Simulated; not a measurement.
## AgI (model cell, started as NiAs type), mode at q = (0.333, 0.333, 0) of 31.6i cm⁻¹, pattern of space group no. 176: energy from the parent against largest atomic shift, fitted and tested on a withheld row

System: AgI (model cell, started as NiAs type), mode at q = (0.333, 0.333, 0) of 31.6i cm⁻¹, pattern of space group no. 176, 6 Ag and 6 I in the cell. Cell as run: a = 6.411, b = 7.654, c = 7.654 Å, angles 120.0, 90.0, 90.0°, 12 atoms. From the study “What AgI (model cell, started as NiAs type) distorts into”.

Method: DFT PBEsol, scalar-relativistic, plane waves, PAW; PAW set soft_1. Settings shared by all rows: cutoff 420 eV. Each path keeps the symmetry of its pattern, so a lower phase may lie along a pattern not tried. Spin-orbit coupling is left out, which can matter for the heavy elements here. The starting cell was built on a prototype and not taken from a measurement, so the phase need not exist.

Results; the value marked ? is withheld:

```
largest atomic shift (Å)  energy from the parent (meV/atom)
                       0                               0.00
                    0.04                              -0.15
                    0.08                              -0.53
                    0.14                              -1.06
                    0.22                                  ?
                    0.32                              17.03
```

Q: What energy from the parent should the row at largest atomic shift = 0.22 Å hold? Fit a suitable law to the other rows.

**Law.** Measured from the parent, where it is zero, the energy is expanded in even powers of the amplitude, as for a mode whose two signs are alike. In symbols, E = c2 u² + c4 u⁴ + c6 u⁶, with energy from the parent in meV/atom.

**Fit.** Least squares on 4 rows gives c2 = -96.2264, c4 = 2052.5 and c6 = 4993.36.

| largest atomic shift (Å) | computed | fit | computed − fit |
| --- | --- | --- | --- |
| 0.04 | -0.15 | -0.149 | -0.001 |
| 0.08 | -0.53 | -0.530 | 0.000 |
| 0.14 | -1.06 | -1.060 | 0.000 |
| 0.32 | 17.03 | 17.030 | 0.000 |

The quadratic term is negative, so the parent is unstable along this mode; the fit's minimum lies at u = 0.147 Å, 1.07 meV/atom down.

**Prediction.** At largest atomic shift = 0.22 Å the law predicts 0.717 meV/atom. The computed value is 0.70 meV/atom, 0.017 below the prediction. The row lies between fitted rows, so this is an interpolation.

Wall times in the study that this comes from, which may hold more runs than are used here (PBEsol, AgI, cutoff 420 eV), all on 4 threads of Arm Neoverse V2, shared host:

| run | atoms | k-mesh | q-mesh | runs | wall time |
| --- | --- | --- | --- | --- | --- |
| SCF | 4 | 6×6×4 | – | 1 | 2 s |
| cell relaxation | 4 | 6×6×4 | – | 3 | 4.3 to 18 s each |
| DFPT phonons and Raman tensors | 4 | 6×6×4 | – | 1 | 9.8 min |
| DFPT phonons | 4 | 6×6×4 | 3×3×2 | 1 | 5.3 min |
| SCF | 12 | 4×6×6 | – | 6 | 13 to 19 s each |

[Logs are printed without paths, hosts, clocks, repeated set-up lines and the standing remarks that a program may print on its own settings, such as how far it seeks lower states.]

[Hosts, paths, dates, database ids (printed as entryN), source tags and the programs' standing remarks are cut or masked in the printed files.]
